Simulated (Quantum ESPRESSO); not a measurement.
## AlN, rock salt: band edges under a change of volume

How fast do the gaps move when the cell is scaled evenly? The symmetry of the cell is held, so distortions that would lower it, which this phase may prefer, aren't tested.

Calculated with Quantum ESPRESSO 7.5, PBEsol, GBRV 1.5 ultrasoft potentials, cutoff 680 eV, Fermi–Dirac smearing 0.02 eV, k-mesh 12×12×12, no spin polarisation, no spin-orbit coupling.

Reference cell, relaxed at zero pressure with PBEsol (Fm-3m): a = 2.8627 Å, b = 2.8627 Å, c = 2.8627 Å, α = 60.00°, β = 60.00°, γ = 60.00°.

```
atom       x       y       z
  Al  0.0000  0.0000  0.0000
   N  0.5000  0.5000  0.5000
```

Levels are read on the k-mesh and along lines from Γ to X = (0.5, 0, 0.5), L = (0.5, 0.5, 0.5), K = (0.375, 0.375, 0.75) and W = (0.5, 0.25, 0.75) in the reciprocal basis of this cell (the letters only name these points), and count from the highest filled level.

```
ln(V/V0)  gap (eV)  direct gap at Γ (eV)  lowest empty at X (eV)
 −0.0619     5.040                 6.504                   5.040
 −0.0408     4.836                 6.189                   4.836
 −0.0202     4.638                 5.887                   4.638
  0.0000     4.449                 5.597                   4.449
  0.0392     4.090                 5.052                   4.090
  0.0583     3.920                 4.794                   3.920
```

**Question.** Fit the direct gap at Γ and give it at ln(V/V0) = 0.0198, a row left out above.

A straight line through the 6 rows: the means are −0.004233 for ln(V/V0) and 5.6705 for the level, Σ(Δx)² = 0.01073 and ΣΔxΔy = −0.1525, so the slope is −0.1525/0.01073 = −14.206 and the intercept 5.6705 − (−14.206)(−0.004233) = 5.6104.

The slope is the volume deformation potential of this gap, −14.21 eV, as a mean over the range. The line gives 5.329 eV. The run itself gives 5.319 eV, so the estimate misses by 0.010 eV; the fitted rows themselves lie up to 0.014 eV off the law.

The gap lies below the direct one at Γ in every row. Semilocal functionals give gaps that are too small, and the error differs from valley to valley, so the order of close valleys can be wrong too.

Measured cost of this study's runs, whether or not they are used above (Quantum ESPRESSO's pw.x, PBEsol, AlN, 2 atoms, k-mesh 12×12×12, cutoff 680.3 eV), all on 4 MPI ranks of Arm Neoverse V1, shared host:

| run | runs | wall time |
| --- | --- | --- |
| cell relaxation | 1 | 4.4 s |
| relaxation of atoms, bands at fixed density and linear response | 7 | 12 to 13 s each |

[Logs are printed without paths, hosts, clocks, repeated set-up lines and the standing remarks that a program may print on its own settings, such as how far it seeks lower states.]
